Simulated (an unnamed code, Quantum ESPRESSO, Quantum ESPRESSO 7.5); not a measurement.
# Complex bands of Si, diamond type, lattice constant set to 5.227 Å

Wanted: the complex band structure of Si, diamond type, lattice constant set to 5.227 Å, as for a tunnel barrier.

Method: plane-wave DFT, LDA, GBRV ultrasoft pseudopotentials (cross-check by the unnamed code with PAW datasets), in Quantum ESPRESSO 7.5.

**1. Starting point**

Symmetry: Fd-3m, No. 227, cubic system. Conventional cell: a = 5.227 Å, b = 5.227 Å, c = 5.227 Å, α = 90.00°, β = 90.00°, γ = 90.00°. Nearest to Si lie 4 Si at 2.26 Å.

**2. Ground state**

pwcond needs a cell whose third axis lies along the current and stands perpendicular to the other two.

Contents of scf.in:

```
&control
  prefix = 'scf'
  outdir = './out'
  pseudo_dir = './pseudo'
  calculation = 'scf'
  tprnfor = .true.
/
&system
  ibrav = 0
  nat = 4
  ntyp = 1
  ecutwfc = 40
  ecutrho = 200
  occupations = 'fixed'
  nbnd = 12
/
&electrons
  conv_thr = 1e-09
  mixing_beta = 0.6
  electron_maxstep = 120
/
ATOMIC_SPECIES
  Si  28.0850  si_lda_v1.uspp.F.UPF
CELL_PARAMETERS angstrom
  3.69604714526208 0.00000000000000 0.00000000000000
  0.00000000000000 3.69604714526208 0.00000000000000
  0.00000000000000 0.00000000000000 5.22700000000000
ATOMIC_POSITIONS crystal
  Si  0.000000000000 0.000000000000 0.000000000000
  Si  0.500000000000 0.000000000000 0.250000000000
  Si  0.500000000000 0.500000000000 0.500000000000
  Si  0.000000000000 0.500000000000 0.750000000000
K_POINTS automatic
  6 6 6 0 0 0
```

Run with:

```sh
OMP_NUM_THREADS=1 mpirun -n 2 pw.x -nk 2 -in scf.in > scf.out
```

The log of the run:

```text
Program PWSCF v.7.5 starts
[citation notice left out]

     Parallel version (MPI & OpenMP), running on       2 processor cores
     Number of MPI processes:                 2
     Threads/MPI process:                     1

     MPI processes distributed on     1 nodes
[...]
Current dimensions of program PWSCF are:
     Max number of different atomic species (ntypx) = 10
     Max number of k-points (npk) =  40000
     Max angular momentum in pseudopotentials (lmaxx) =  4
     Found identity + ( -0.5000 -0.5000 -0.5000) symmetry
     This is a supercell, fractional translations are disabled
     Message from routine setup:
     using ibrav=0 with symmetry is DISCOURAGED, use correct ibrav instead

     K-points division:     npool     =       2
     Subspace diagonalization in iterative solution of the eigenvalue problem:
     a serial algorithm will be used

     G-vector sticks info
     --------------------
     sticks:   dense  smooth     PW     G-vecs:    dense   smooth      PW
     Sum         777     621    193                23149    16523    2839

     Using Slab Decomposition

     bravais-lattice index     =            0
     lattice parameter (alat)  =       6.9845  a.u.
     unit-cell volume          =     481.8636 (a.u.)^3
     number of atoms/cell      =            4
     number of atomic types    =            1
     number of electrons       =        16.00
     number of Kohn-Sham states=           12
     kinetic-energy cutoff     =      40.0000  Ry
     charge density cutoff     =     200.0000  Ry
     scf convergence threshold =      1.0E-09
     mixing beta               =       0.6000
     number of iterations used =            8  plain     mixing
     Exchange-correlation= SLA  PZ   NOGX NOGC
                           (   1   1   0   0   0   0   0)

     celldm(1)=   6.984517  celldm(2)=   0.000000  celldm(3)=   0.000000
     celldm(4)=   0.000000  celldm(5)=   0.000000  celldm(6)=   0.000000

     crystal axes: (cart. coord. in units of alat)
               a(1) = (   1.000000   0.000000   0.000000 )
               a(2) = (   0.000000   1.000000   0.000000 )
               a(3) = (   0.000000   0.000000   1.414214 )

     reciprocal axes: (cart. coord. in units 2 pi/alat)
               b(1) = (  1.000000  0.000000  0.000000 )
               b(2) = (  0.000000  1.000000  0.000000 )
               b(3) = (  0.000000  0.000000  0.707107 )

     PseudoPot. # 1 for Si read from file:
     ./pseudo/si_lda_v1.uspp.F.UPF
     Pseudo is Ultrasoft + core correction, Zval =  4.0
     Generated by new atomic code, or converted to UPF format
     Using radial grid of  899 points,  6 beta functions with:
                l(1) =   0
                l(2) =   0
                l(3) =   1
                l(4) =   1
                l(5) =   2
                l(6) =   2
     Q(r) pseudized with  8 coefficients,  rinner =    0.900   0.900   0.900
                                                       0.900   0.900

     atomic species   valence    mass     pseudopotential
     Si                4.00    28.08500     Si( 1.00)

      8 Sym. Ops. (no inversion) found

   Cartesian axes

     site n.     atom                  positions (alat units)
         1        Si     tau(   1) = (   0.0000000   0.0000000   0.0000000  )
         2        Si     tau(   2) = (   0.5000000   0.0000000   0.3535534  )
         3        Si     tau(   3) = (   0.5000000   0.5000000   0.7071068  )
         4        Si     tau(   4) = (   0.0000000   0.5000000   1.0606602  )

     number of k points=    40
                       cart. coord. in units 2pi/alat
        k(    1) = (   0.0000000   0.0000000   0.0000000), wk =   0.0092593
        k(    2) = (   0.0000000   0.0000000   0.1178511), wk =   0.0185185
        k(    3) = (   0.0000000   0.0000000   0.2357023), wk =   0.0185185
        k(    4) = (   0.0000000   0.0000000  -0.3535534), wk =   0.0092593
        k(    5) = (   0.0000000   0.1666667   0.0000000), wk =   0.0370370
        k(    6) = (   0.0000000   0.1666667   0.1178511), wk =   0.0740741
        k(    7) = (   0.0000000   0.1666667   0.2357023), wk =   0.0740741
        k(    8) = (   0.0000000   0.1666667  -0.3535534), wk =   0.0370370
        k(    9) = (   0.0000000   0.3333333   0.0000000), wk =   0.0370370
        k(   10) = (   0.0000000   0.3333333   0.1178511), wk =   0.0740741
[...]
k(   40) = (  -0.5000000  -0.5000000  -0.3535534), wk =   0.0092593

     Dense  grid:    23149 G-vectors     FFT dimensions: (  32,  32,  45)

     Smooth grid:    16523 G-vectors     FFT dimensions: (  30,  30,  40)

     Estimated max dynamical RAM per process >      58.86 MB

     Estimated total dynamical RAM >     112.07 MB

     Initial potential from superposition of free atoms

     starting charge      15.9976, renormalised to      16.0000
     Starting wfcs are   16 randomized atomic wfcs

     total cpu time spent up to now is        0.5 secs

     per-process dynamical memory:    26.0 Mb

     Self-consistent Calculation

     iteration #  1     ecut=    40.00 Ry     beta= 0.60
     Davidson diagonalization with overlap
     ethr =  1.00E-02,  avg # of iterations =  3.5

     Threshold (ethr) on eigenvalues was too large:
     Diagonalizing with lowered threshold

     Davidson diagonalization with overlap
     ethr =  8.28E-04,  avg # of iterations =  1.3

     total cpu time spent up to now is        2.0 secs

     total energy              =     -38.49569966 Ry
     estimated scf accuracy    <       0.14015118 Ry

     iteration #  2     ecut=    40.00 Ry     beta= 0.60
[...]
total energy              =     -38.50058409 Ry
     estimated scf accuracy    <       0.00966589 Ry

     iteration #  3     ecut=    40.00 Ry     beta= 0.60
[...]
total energy              =     -38.50168646 Ry
     estimated scf accuracy    <       0.00023422 Ry

     iteration #  4     ecut=    40.00 Ry     beta= 0.60
[...]
total energy              =     -38.50184381 Ry
     estimated scf accuracy    <       0.00001499 Ry

     iteration #  5     ecut=    40.00 Ry     beta= 0.60
[...]
total energy              =     -38.50184929 Ry
     estimated scf accuracy    <       0.00000021 Ry

     iteration #  6     ecut=    40.00 Ry     beta= 0.60
[...]
total energy              =     -38.50184938 Ry
     estimated scf accuracy    <       0.00000004 Ry

     iteration #  7     ecut=    40.00 Ry     beta= 0.60
[...]
End of self-consistent calculation

          k = 0.0000 0.0000 0.0000 (  1999 PWs)   bands (ev):

    -5.5204  -0.9476  -0.9476   4.1011   4.1011   7.2662   7.2671   7.2671
     7.6386   7.6386   9.8352   9.8360

          k = 0.0000 0.0000 0.1179 (  2044 PWs)   bands (ev):

    -5.3866  -2.2848   0.5461   4.2204   4.2204   6.6331   6.7705   6.7705
     7.5271   8.1071   9.5201  10.4932

          k = 0.0000 0.0000 0.2357 (  2048 PWs)   bands (ev):

    -4.9873  -3.4214   2.1351   4.5748   4.5748   5.2946   5.9182   5.9182
     7.7308   8.8547   8.9699  11.8179

          k = 0.0000 0.0000-0.3536 (  2044 PWs)   bands (ev):

    -4.3284  -4.3284   3.7451   3.7451   5.1517   5.1517   5.1517   5.1517
     8.2002   8.2002  10.2372  10.2372

          k = 0.0000 0.1667 0.0000 (  2036 PWs)   bands (ev):

    -5.2538  -1.0635  -0.6668   2.9043   4.3153   5.6476   6.2707   7.1497
     7.8900   9.6892  10.1050  10.2994

          k = 0.0000 0.1667 0.1179 (  2049 PWs)   bands (ev):

    -5.1221  -2.1211   0.4316   3.1566   4.4304   4.7568   6.7648   6.7654
     8.0432   9.8646   9.8650  10.5476

[...]
highest occupied, lowest unoccupied level (ev):     7.2671    7.5271

!    total energy              =     -38.50184939 Ry
     estimated scf accuracy    <          2.1E-10 Ry

     The total energy is the sum of the following terms:
     one-electron contribution =      11.89778236 Ry
     hartree contribution      =       2.03825853 Ry
     xc contribution           =     -17.53516806 Ry
     ewald contribution        =     -34.90272221 Ry

     convergence has been achieved in   7 iterations

     Forces acting on atoms (cartesian axes, Ry/au):

     atom    1 type  1   force =     0.00000000    0.00000000    0.00000000
     atom    2 type  1   force =     0.00000000    0.00000000   -0.00000159
     atom    3 type  1   force =     0.00000000    0.00000000    0.00000000
     atom    4 type  1   force =     0.00000000    0.00000000    0.00000159

     Total force =     0.000002     Total SCF correction =     0.000001
     SCF correction compared to forces is large: reduce conv_thr to get better values

[...]
=------------------------------------------------------------------------------=
   JOB DONE.
=------------------------------------------------------------------------------=
```

Wall time 7.5 s (2 MPI ranks of Arm Neoverse V2, shared host); peak memory 0.19 GiB.

Read from the output:

* free energy: -523.8443 eV
* valence top, on the run's zero: 7.267 eV
* conduction bottom, on the run's zero: 7.527 eV
* gap by band count: 0.2600 eV

The program's own clock; routines nest. Time by routine:

```
     routine  wall time (s)  calls
       PWSCF           6.99      1
   electrons           6.33      1
     c_bands           5.24      8
     cegterg           4.54    160
       h_psi           3.67    694
        fftw           2.91  13106
    vloc_psi           2.82    694
    sum_band            0.9      8
      calbec            0.6    934
    init_run           0.46      1
  add_vuspsi           0.42    694
       s_psi           0.41    694
h_psi:calbec           0.41    694
     wfcinit           0.28      1
```

The run needed 7 iterations to bring the estimated error under 1e-09 Ry.

(Part 1 of 4 ends here.)

[Logs are printed without paths, hosts, clocks, repeated set-up lines and the standing remarks that a program may print on its own settings, such as how far it seeks lower states.]

[Hosts, paths, dates, database ids (printed as entryN), source tags and the programs' standing remarks are cut or masked in the printed files.]

[Maps of the electrostatic potential energy from the unnamed code leave out the sawtooth potential of an applied field or a dipole correction, so their vacuum need not be flat; planar profiles and work functions include it.]
